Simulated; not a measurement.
**λ, α²F and ρ(T) of ReOs in the Bh ordering**

Question: is the lattice of ReOs in the Bh ordering stable, and if so, what are its coupling constant and resistivity?

Program: an electronic-structure code. Level of theory: DFT PBEsol, scalar-relativistic, plane waves, PAW. Results are calculated unless marked as measured.

The structure was built from a prototype and need not be the compound's stable phase.

## 1. The starting structure

Symmetry: P-6m2, No. 187, hexagonal system. Conventional cell: a = 2.730 Å, b = 2.730 Å, c = 4.458 Å, α = 90.00°, β = 90.00°, γ = 120.00°. Nearest to Os lie 6 Os at 2.73 Å and 6 Re at 2.73 Å. Re has 6 Re at 2.73 Å and 6 Os at 2.73 Å nearest. Farther neighbours are not listed.

As a file:

```cif
data_structure
_symmetry_space_group_name_H-M 'P-6m2'
_symmetry_Int_Tables_number 187
_cell_length_a 2.7298
_cell_length_b 2.7298
_cell_length_c 4.4577
_cell_angle_alpha 90.000
_cell_angle_beta 90.000
_cell_angle_gamma 120.000
_cell_volume 28.77
loop_
_atom_site_label
_atom_site_type_symbol
_atom_site_symmetry_multiplicity
_atom_site_Wyckoff_symbol
_atom_site_fract_x
_atom_site_fract_y
_atom_site_fract_z
_atom_site_occupancy
Os1 Os 1 a 0.00000 0.00000 0.00000 1
Re1 Re 1 d 0.33333 0.66667 0.50000 1
```

## 2. Relaxing cell and atoms

The structure is brought to rest under this functional.

Contents of input.yaml:

```yaml
crystal:
  lattice:
    - [2.72979, 0.0, 0.0]
    - [-1.36489, 2.36407, 0.0]
    - [0.0, 0.0, 4.45775]
  atoms:
    - { symbol: Os, position: [0.33333333, 0.66666667, 0.25] }
    - { symbol: Re, position: [0.66666667, 0.33333333, 0.75] }
kpoints:
  mp_grid: { grid: [12, 12, 8] }
hamiltonian:
  xc: pbesol
scf:
  occupations: { method: gaussian, width: 0.1 }
output:
  forces: true
  stress: true
  eigenvalues: true
relax:
  adjacent_minimum: "off"
  f_tol: 0.005
  max_steps: 80
  cell: { stress_tol: 0.05 }
```

Command:

```
> dft run input.yaml --threads 4 --pin off --max-ram 8192MiB --backend cpu --events-out ev --progress --plain --runs-dir out
```

Numbers of over 12 decimals in the logs are rounded to 6 here.

Output:

```text
Engine: dft, aarch64-unknown-linux-gnu
Pseudopotentials: kind: paw
Pseudopotential: Os, paw, valence charge 16, recommended cutoff 420 eV (normal), Os.paw
Pseudopotential: Re, paw, valence charge 15, recommended cutoff 420 eV (normal), Re.paw
Functional definition: PBEsol
  exchange = pbesol_x
  correlation = pbesol_c
Crystal: 2 atoms, lattice volume = 28.768 Å³
Basis set: ecut = 420 eV, 573 PW (Γ), exchange–correlation on 40×40×60 points (8 copies of the dense FFT grid, shifted against one another)
Bands: 20, of which v1, the nominal top of the filled ones, is band 16 counted from 1 (15 counted from 0)
Symmetry: 12 space group operations
Space group: P-6m2 (ITA 187), of the structure as read, at distance tolerance 3.1e-5 Å
k-points: 95 of 1152 (time reversal used)
Non-local potential: Os, projectors of the file, l = 0: 3, l = 1: 2, l = 2: 2, l = 3: 1
Non-local potential: Re, projectors of the file, l = 0: 3, l = 1: 2, l = 2: 2, l = 3: 1
PAW form: soft (Blöchl's): semilocal exchange-correlation on the pseudo side does not see the compensation charge
PAW frozen core: Os, regenerated for the run's functional, and the local potential with it (the file was generated under x = pbe(κ = 0.804, μ = 0.219515), c = pbe(β = 0.066725))
PAW frozen core: Re, regenerated for the run's functional, and the local potential with it (the file was generated under x = pbe(κ = 0.804, μ = 0.219515), c = pbe(β = 0.066725))
PAW one-centre angular grid: Os, 590 points (default); XC on 64 Gauss nodes
PAW one-centre angular grid: Re, 590 points (default); XC on 64 Gauss nodes
Initial density: superposition of atomic densities (neutral atoms: chi_scale 0, normalization atom), corrected by the library's trained network
Initial wavefunctions: pseudopotential atomic-orbital guess
Functional: x = pbesol(κ = 0.804, μ = 0.123457), c = pbesol(β = 0.046)
SCF iter   1: F=—  HF=-21988.446651 eV  |F-HF|=—  |Δ(HF+E_count)|=         —  Δρ=9.98e-3  dr2=2.50e-2  ethr=1.77e-3  ⟨swp⟩=4.7  Hψ=7603  notcnv=0
preconditioner: auto → none  [metal: Δε(μ)=0.011 eV  Ē_g=6.894 eV  σ=0.100 eV  W_gap=0.06  n_scr=8 (ndim 8)  ℏωp=26.8 eV  f_vac=0.000  D(μ)=1.35/eV (n_scr^D=10)  sad-step TF]
SCF iter   2: F=—  HF=-21988.447592 eV  |F-HF|=—  |Δ(HF+E_count)|=   9.41e-4  Δρ=6.49e-3  dr2=1.83e-2  ethr=8.05e-5  ⟨swp⟩=1.0  Hψ=2660  notcnv=0
SCF iter   3: F=—  HF=-21988.446052 eV  |F-HF|=—  |Δ(HF+E_count)|=   1.54e-3  Δρ=8.34e-4  dr2=4.72e-4  ethr=5.92e-5  ⟨swp⟩=1.1  Hψ=1871  notcnv=0
SCF iter   4: F=—  HF=-21988.445997 eV  |F-HF|=—  |Δ(HF+E_count)|=   5.52e-5  Δρ=1.47e-4  dr2=7.49e-6  ethr=1.52e-6  ⟨swp⟩=1.6  Hψ=2016  notcnv=0
SCF iter   5: F=—  HF=-21988.445984 eV  |F-HF|=—  |Δ(HF+E_count)|=   1.24e-5  Δρ=2.35e-5  dr2=9.55e-8  ethr=2.42e-8  ⟨swp⟩=2.5  Hψ=2969  notcnv=0
SCF iter   6: F=-21988.445984 eV  HF=-21988.445984 eV  |F-HF|=6.58e-10  |Δ(HF+E_count)|=   2.97e-8  Δρ=4.70e-6  dr2=2.35e-9  ethr=3.08e-10  ⟨swp⟩=3.2  Hψ=7071  notcnv=0
SCF 1 converged in 6 iterations: F = -21988.445984 eV  dr2 = 2.35e-9
  greatest PAW one-centre occupation: 1.000 electrons in one spin orbital (limit 2), on the Os atom at site 0 (counted from 0), in its partial waves of l = 0
relax step   1: F+E_penalty+E_count = -21988.44598430 eV  Δ(F+E_penalty+E_count) = +0.000e0 eV  max|allowed force component| = 2.776e-17 eV/Å  Δτ_max = 0.0000 Å  P = -5.489 GPa  Ω = 28.768 Å³  (6 SCF iters, dr2 threshold 1.00e-7 eV, accepted)
Crystal: 2 atoms, lattice volume = 27.692 Å³
Basis set: ecut = 420 eV, 537 PW (Γ), exchange–correlation on 40×40×60 points (8 copies of the dense FFT grid, shifted against one another)
Initial density: handed on by an earlier stage of this run
Initial wavefunctions: those handed on with the density
iter 1 solved again at ethr=8.06e-5 eV; its pass at ethr=3.10e-3 eV (dr2=2.50e-2 eV) is discarded
SCF iter   1: F=—  HF=-21988.434531 eV  |F-HF|=—  |Δ(HF+E_count)|=         —  Δρ=8.89e-3  dr2=2.59e-2  ethr=8.06e-5  ⟨swp⟩=1.0  Hψ=10220  notcnv=0
preconditioner: auto → none  [metal: Δε(μ)=0.040 eV  Ē_g=7.229 eV  σ=0.100 eV  W_gap=0.22  n_scr=8 (ndim 8)  ℏωp=27.3 eV  f_vac=0.000  D(μ)=1.36/eV (n_scr^D=10)]
SCF iter   2: F=—  HF=-21988.429282 eV  |F-HF|=—  |Δ(HF+E_count)|=   5.25e-3  Δρ=3.18e-3  dr2=3.49e-3  ethr=8.06e-5  ⟨swp⟩=1.0  Hψ=1900  notcnv=0
SCF iter   3: F=—  HF=-21988.428797 eV  |F-HF|=—  |Δ(HF+E_count)|=   4.86e-4  Δρ=5.43e-4  dr2=8.05e-5  ethr=1.12e-5  ⟨swp⟩=1.0  Hψ=1904  notcnv=0
SCF iter   4: F=—  HF=-21988.428785 eV  |F-HF|=—  |Δ(HF+E_count)|=   1.16e-5  Δρ=6.14e-5  dr2=5.98e-7  ethr=2.60e-7  ⟨swp⟩=1.7  Hψ=2020  notcnv=0
iter 5 did not close the SCF: its close was put off for the readings that it lacked (scf_convergence_deferred on its scf_iter line)
SCF iter   5: F=-21988.428785 eV  HF=-21988.428785 eV  |F-HF|=2.51e-10  |Δ(HF+E_count)|=   6.27e-8  Δρ=2.01e-5  dr2=2.72e-8  ethr=1.93e-9  ⟨swp⟩=2.3  Hψ=2893  notcnv=0
SCF iter   6: F=-21988.428785 eV  HF=-21988.428785 eV  |F-HF|=1.08e-9  |Δ(HF+E_count)|=   3.07e-9  Δρ=2.27e-6  dr2=1.47e-9  ethr=8.76e-11  ⟨swp⟩=2.1  Hψ=6137  notcnv=0
SCF 2 converged in 6 iterations: F = -21988.428785 eV  dr2 = 1.47e-9
relax step   2: F+E_penalty+E_count = -21988.42878526 eV  Δ(F+E_penalty+E_count) = +1.720e-2 eV  max|allowed force component| = 4.626e-17 eV/Å  Δτ_max = 0.0000 Å  P = +11.591 GPa  Ω = 27.692 Å³  energy of the carried Pulay correction = +7.535e-4 eV  (6 SCF iters, dr2 threshold 2.00e-7 eV, rejected (line search))
Crystal: 2 atoms, lattice volume = 28.573 Å³
iter 1 solved again at ethr=3.79e-5 eV; its pass at ethr=3.10e-3 eV (dr2=1.17e-2 eV) is discarded
SCF iter   1: F=—  HF=-21988.482346 eV  |F-HF|=—  |Δ(HF+E_count)|=         —  Δρ=5.00e-3  dr2=1.19e-2  ethr=3.79e-5  ⟨swp⟩=1.0  Hψ=10193  notcnv=0
preconditioner: auto → none  [metal: Δε(μ)=0.040 eV  Ē_g=6.952 eV  σ=0.100 eV  W_gap=0.22  n_scr=8 (ndim 8)  ℏωp=26.9 eV  f_vac=0.000  D(μ)=1.37/eV (n_scr^D=10)]
SCF iter   2: F=—  HF=-21988.480770 eV  |F-HF|=—  |Δ(HF+E_count)|=   1.58e-3  Δρ=1.89e-3  dr2=1.92e-3  ethr=3.79e-5  ⟨swp⟩=1.0  Hψ=1900  notcnv=0
SCF iter   3: F=—  HF=-21988.480576 eV  |F-HF|=—  |Δ(HF+E_count)|=   1.94e-4  Δρ=3.02e-4  dr2=3.79e-5  ethr=6.18e-6  ⟨swp⟩=1.0  Hψ=1900  notcnv=0
SCF iter   4: F=—  HF=-21988.480564 eV  |F-HF|=—  |Δ(HF+E_count)|=   1.20e-5  Δρ=4.22e-5  dr2=1.94e-7  ethr=1.22e-7  ⟨swp⟩=1.7  Hψ=2015  notcnv=0
SCF iter   5: F=—  HF=-21988.480568 eV  |F-HF|=—  |Δ(HF+E_count)|=   4.58e-6  Δρ=1.14e-5  dr2=9.33e-9  ethr=6.25e-10  ⟨swp⟩=2.1  Hψ=2918  notcnv=0
SCF iter   6: F=—  HF=-21988.480568 eV  |F-HF|=—  |Δ(HF+E_count)|=   1.43e-9  Δρ=1.33e-6  dr2=3.49e-10  ethr=3.01e-11  ⟨swp⟩=2.6  Hψ=2908  notcnv=0
SCF iter   7: F=-21988.480568 eV  HF=-21988.480568 eV  |F-HF|=3.64e-12  |Δ(HF+E_count)|=  5.82e-11  Δρ=2.18e-7  dr2=6.40e-12  ethr=1.00e-12  ⟨swp⟩=6.0  Hψ=8466  notcnv=0
SCF 3 converged in 7 iterations: F = -21988.480568 eV  dr2 = 6.40e-12
relax step   3: F+E_penalty+E_count = -21988.48056844 eV  Δ(F+E_penalty+E_count) = -3.458e-2 eV  max|allowed force component| = 8.327e-17 eV/Å  Δτ_max = 0.0000 Å  P = -2.725 GPa  Ω = 28.573 Å³  energy of the carried Pulay correction = +1.328e-4 eV  (7 SCF iters, accepted)
[...]
relax step   4: F+E_penalty+E_count = -21988.48225844 eV  Δ(F+E_penalty+E_count) = -1.690e-3 eV  max|allowed force component| = 3.701e-17 eV/Å  Δτ_max = 0.0000 Å  P = +0.873 GPa  Ω = 28.322 Å³  energy of the carried Pulay correction = +3.084e-4 eV  (6 SCF iters, dr2 threshold 2.00e-7 eV, accepted)
[...]
relax step   5: F+E_penalty+E_count = -21988.48237841 eV  Δ(F+E_penalty+E_count) = -1.200e-4 eV  max|allowed force component| = 1.018e-16 eV/Å  Δτ_max = 0.0000 Å  P = -0.011 GPa  Ω = 28.382 Å³  energy of the carried Pulay correction = +2.661e-4 eV  (6 SCF iters, dr2 threshold 2.00e-7 eV, accepted)
Initial wavefunctions: pseudopotential atomic-orbital guess (no wavefunctions were taken with the density)
iter 1 solved again at ethr=1.96e-8 eV; its pass at ethr=3.10e-3 eV (dr2=6.08e-6 eV) is discarded
SCF iter   1: F=—  HF=-21988.482114 eV  |F-HF|=—  |Δ(HF+E_count)|=         —  Δρ=9.76e-5  dr2=2.74e-7  ethr=1.96e-8  ⟨swp⟩=3.4  Hψ=13053  notcnv=0
preconditioner: auto → none  [metal: Δε(μ)=0.023 eV  Ē_g=7.005 eV  σ=0.100 eV  W_gap=0.13  n_scr=8 (ndim 8)  ℏωp=27.0 eV  f_vac=0.000  D(μ)=1.33/eV (n_scr^D=10)]
SCF iter   2: F=—  HF=-21988.482104 eV  |F-HF|=—  |Δ(HF+E_count)|=   1.02e-5  Δρ=4.66e-5  dr2=5.46e-8  ethr=8.85e-10  ⟨swp⟩=1.8  Hψ=2967  notcnv=0
SCF iter   3: F=—  HF=-21988.482104 eV  |F-HF|=—  |Δ(HF+E_count)|=   5.70e-8  Δρ=3.77e-6  dr2=4.43e-10  ethr=1.76e-10  ⟨swp⟩=3.0  Hψ=3446  notcnv=0
SCF iter   4: F=—  HF=-21988.482104 eV  |F-HF|=—  |Δ(HF+E_count)|=  6.00e-10  Δρ=5.68e-7  dr2=2.19e-11  ethr=1.43e-12  ⟨swp⟩=2.2  Hψ=3385  notcnv=0
iter 5 did not close the SCF: its close was put off for the readings that it lacked (scf_convergence_deferred on its scf_iter line)
SCF iter   5: F=-21988.482104 eV  HF=-21988.482104 eV  |F-HF|=1.09e-11  |Δ(HF+E_count)|=  7.28e-12  Δρ=4.44e-8  dr2=4.42e-13  ethr=1.00e-12  ⟨swp⟩=1.0  Hψ=1900  notcnv=0
iter 6 did not close the SCF: its close was put off for the readings that it lacked (scf_convergence_deferred on its scf_iter line)
SCF iter   6: F=-21988.482104 eV  HF=-21988.482104 eV  |F-HF|=7.28e-12  |Δ(HF+E_count)|=  3.64e-12  Δρ=8.33e-9  dr2=1.14e-14  ethr=1.00e-12  ⟨swp⟩=1.0  Hψ=1900  notcnv=0
iter 7 did not close the SCF: its close was put off for the readings that it lacked (scf_convergence_deferred on its scf_iter line)
SCF iter   7: F=-21988.482104 eV  HF=-21988.482104 eV  |F-HF|=7.28e-12  |Δ(HF+E_count)|=  1.46e-11  Δρ=1.62e-9  dr2=2.92e-16  ethr=1.00e-12  ⟨swp⟩=1.0  Hψ=1900  notcnv=0
iter 8 did not close the SCF: its close was put off for the readings that it lacked (scf_convergence_deferred on its scf_iter line)
SCF iter   8: F=-21988.482104 eV  HF=-21988.482104 eV  |F-HF|=7.28e-12  |Δ(HF+E_count)|=  1.46e-11  Δρ=3.81e-10  dr2=2.49e-17  ethr=1.00e-12  ⟨swp⟩=1.0  Hψ=1900  notcnv=0
SCF iter   9: F=-21988.482104 eV  HF=-21988.482104 eV  |F-HF|=1.09e-11  |Δ(HF+E_count)|=  1.09e-11  Δρ=4.97e-11  dr2=2.32e-19  ethr=1.00e-12  ⟨swp⟩=1.0  Hψ=4183  notcnv=0
SCF 6 converged in 9 iterations: F = -21988.482104 eV  dr2 = 2.32e-19
relax step   6: F+E_penalty+E_count = -21988.48210376 eV  Δ(F+E_penalty+E_count) = +2.746e-4 eV  max|allowed force component| = 8.327e-17 eV/Å  Δτ_max = 0.0000 Å  P = -0.006 GPa  Ω = 28.382 Å³  stress off target by 8.83e-3 GPa  SCF on the basis re-selected at this cell (its energy is not comparable with the rows above)  (9 SCF iters)
basis re-selected at this cell: Δ(F+E_penalty+E_count) = +2.746e-4 eV, ΔP = +0.006 GPa vs the last step (what re-selecting the basis moved, of the pressure what is left beyond the Pulay correction that the steps carried, after the strain that the cell walked since its last selection, with what the two solves' SCF thresholds leave and, on support functions, any second-order correction that the steps lacked; it is no m [...]
SCF converged after 9 iterations
Free energy (F): -21988.482104 eV
Harris-Foulkes:  -21988.482104 eV  (|F-HF|=1.09e-11)
Internal energy: -21988.475475 eV  (E = F + TS)
E sigma→0 (E₀):  -21988.478789 eV
Entropy (-TS):   -0.006629 eV (-3.314 meV/atom)
Fermi energy:    25.147144 eV
--- Per-component energies (eV) ---
  E_band       = -133.970121
  E_kinetic    = 1104.599974
  E_local      = -1534.283564  (includes V_loc(G=0)·N_el)
  E_nonlocal   = 51.871882
  E_hartree    = 595.113562
  E_xc         = -667.220999
  E_vxc        = -588.760205  (∫ρ·V_xc dr)
  E_paw        = -17410.838983  (= ΣΔE_a)
  E_vpaw       = -357.625187  (= ΣTr[D̂ρ^β])
  E_aug_tail   = -0.000146  (compensation charges beyond the density's cutoff)
  E_ewald      = -4128.198396
  E_core_change = 0.481195  (= ΣΔE_core)
  E_smearing   = -0.006629  (= −TS)
  E_closure    = -0.000000  (closes the sum)
  Σ components = -21988.482104   (vs F -21988.482104, Δ=0.00e0)
--- Forces (eV/Å), atoms counted from 1 ---
  atom   1  Os     0.00000000    -0.00000000     0.00000000
  atom   2  Re     0.00000000     0.00000000     0.00000000
  max |Σ_I F_I| component: 1.85e-17 eV/Å
--- Stress (GPa, compression-positive) ---
       -0.003861       0.000000       0.000000
        0.000000      -0.003861       0.000000
        0.000000       0.000000      -0.008828
  P = ⅓ Tr σ = -0.0055 GPa (-0.055 kbar)
--- Band table (eV; the first three rows and the last of 95) ---
  k-point 0: bands = [... 12 lower, 22.9710, 23.8201, 23.8201, 24.2710, 24.2710, 25.5358, 27.8122, 27.8122]
  k-point 1: bands = [... 12 lower, 22.8485, 23.6079, 23.6079, 24.6216, 24.6216, 24.9559, 27.8420, 27.8420]
  k-point 2: bands = [... 12 lower, 22.5246, 23.2638, 23.2638, 23.7472, 25.3019, 25.3019, 27.8299, 27.8299]
  k-point 94: bands = [... 12 lower, 21.9700, 22.6393, 24.4186, 24.5791, 27.2753, 28.0076, 33.7432, 34.5913]
--- Relaxed structure (5 steps of the walk, 4 accepted, 1 SCFs on fresh bases) ---
  F+E_penalty+E_count = -21988.48210376 eV   max|allowed force component| = 8.327e-17 eV/Å   (the final SCF, on the basis selected at the relaxed cell)
  cell:  # Å, volume = 28.3823 Å³
    - [2.743280, -2.9010158467105217e-6, 0.0]
    - [-1.371638, 2.375752, 0.0]
    - [0.0, 0.0, 4.354888]
  atoms:
    - { symbol: Os, position: [0.333333, 0.666667, 0.250000] }
    - { symbol: Re, position: [0.666667, 0.333333, 0.750000] }
```

It took 8.1 s on 4 threads of Arm Neoverse V2, shared host; peak memory 0.4 GiB; 30 s of CPU time.

Relaxation path:

```
step  energy less that of the first step (eV)  largest force component (eV/Å)  pressure (GPa)  volume (Å³)
   1                                   0.0000                          0.0000           -5.49        28.77
   2                                   0.0172                          0.0000           11.59        27.69
   3                                  -0.0346                          0.0000           -2.72        28.57
   4                                  -0.0363                          0.0000            0.87        28.32
   5                                  -0.0364                          0.0000           -0.01        28.38
  6*                                  -0.0361                          0.0000           -0.01        28.38
```

Relaxation steps marked * repeat the geometry before them on a plane-wave basis chosen anew for their cell, so energy and pressure can jump there. Relaxation step 2 was tried and not accepted.

Forces are held to the 12 operations that the run works with; a distortion that breaks them can't arise in this run.

```
conventional cell, symmetrised  before  after  change
                         a (Å)   2.730  2.743  +0.5 %
                         b (Å)   2.730  2.743  +0.5 %
                         c (Å)   4.458  4.355  -2.3 %
              volume (Å³/atom)   14.38  14.19  -1.3 %
```

The relaxed structure:

```cif
data_structure
_symmetry_space_group_name_H-M 'P 1'
_symmetry_Int_Tables_number 1
_cell_length_a 2.7433
_cell_length_b 2.7433
_cell_length_c 4.3549
_cell_angle_alpha 90.000
_cell_angle_beta 90.000
_cell_angle_gamma 120.000
_cell_volume 28.38
loop_
_atom_site_label
_atom_site_type_symbol
_atom_site_fract_x
_atom_site_fract_y
_atom_site_fract_z
_atom_site_occupancy
Os1 Os 0.33333 0.66667 0.25000 1
Re2 Re 0.66667 0.33333 0.75000 1
```

Numbers from this step:

```
pressure          : -0.005516 GPa
volume per atom   : 14.19 Å³
metallic on mesh  : yes
gap on the k-mesh : 0 eV
```

The largest force is now zero by symmetry and the largest stress component 0.0088 GPa.

## 3. Tight relaxation

No force is left; the cell is relaxed once more with another smearing and tight thresholds.

input.yaml, the sections that differ from step 2:

```yaml
crystal:
  lattice:
    - [2.743280355, -2.901e-06, 0.0]
    - [-1.3716376652, 2.3757519277, 0.0]
    - [0.0, 0.0, 4.3548879266]
  atoms:
    - { symbol: Os, position: [0.3333333333, 0.6666666667, 0.25] }
    - { symbol: Re, position: [0.6666666667, 0.3333333333, 0.75] }
scf:
  occupations: { method: methfessel_paxton, width: 0.2 }
relax:
  adjacent_minimum: "off"
  f_tol: 0.001
  max_steps: 60
  cell: { stress_tol: 0.01 }
# kpoints, hamiltonian, output: as in step 2
```

Output:

```text
[the first part of the log is left out]
  E_xc         = -667.224066
  E_vxc        = -588.764059  (∫ρ·V_xc dr)
  E_paw        = -17410.838797  (= ΣΔE_a)
  E_vpaw       = -357.625432  (= ΣTr[D̂ρ^β])
  E_aug_tail   = -0.000146  (compensation charges beyond the density's cutoff)
  E_ewald      = -4128.270934
  E_core_change = 0.481195  (= ΣΔE_core)
  E_smearing   = -0.000123  (= −TS)
  E_closure    = 0.000000  (closes the sum)
  Σ components = -21988.478870   (vs F -21988.478870, Δ=0.00e0)
[...]
--- Stress (GPa, compression-positive) ---
       -0.001519       0.000000       0.000000
        0.000000      -0.001519      -0.000000
        0.000000      -0.000000       0.000899
  P = ⅓ Tr σ = -0.0007 GPa (-0.007 kbar)
--- Band table (eV; the first three rows and the last of 95) ---
[...]
--- Relaxed structure (3 steps of the walk, 2 accepted, 1 SCFs on fresh bases) ---
[...]
cell:  # Å, volume = 28.3808 Å³
    - [2.743269, -2.9009652919745587e-6, 0]
    - [-1.371632, 2.375742, 0]
    - [0, 0, 4.354690]
  atoms:
    - { symbol: Os, position: [0.333333, 0.666667, 0.25] }
    - { symbol: Re, position: [0.666667, 0.333333, 0.750000] }
```

It took 5 s on 4 threads; peak memory 0.39 GiB.

Little changed from the start: no atom moved by 0.005 Å and no cell edge by 0.1 %.

Numbers from this step:

```yaml
pressure: -7.13e-4 GPa
```

The largest force is now zero by symmetry and the largest stress component 0.0015 GPa, small enough for phonons.

(Part 1 of 3 ends here.)

[Logs are printed without paths, hosts, clocks, repeated set-up lines and the standing remarks that a program may print on its own settings, such as how far it seeks lower states.]

[Hosts, paths, dates, database ids (printed as entryN), source tags and the programs' standing remarks are cut or masked in the printed files.]
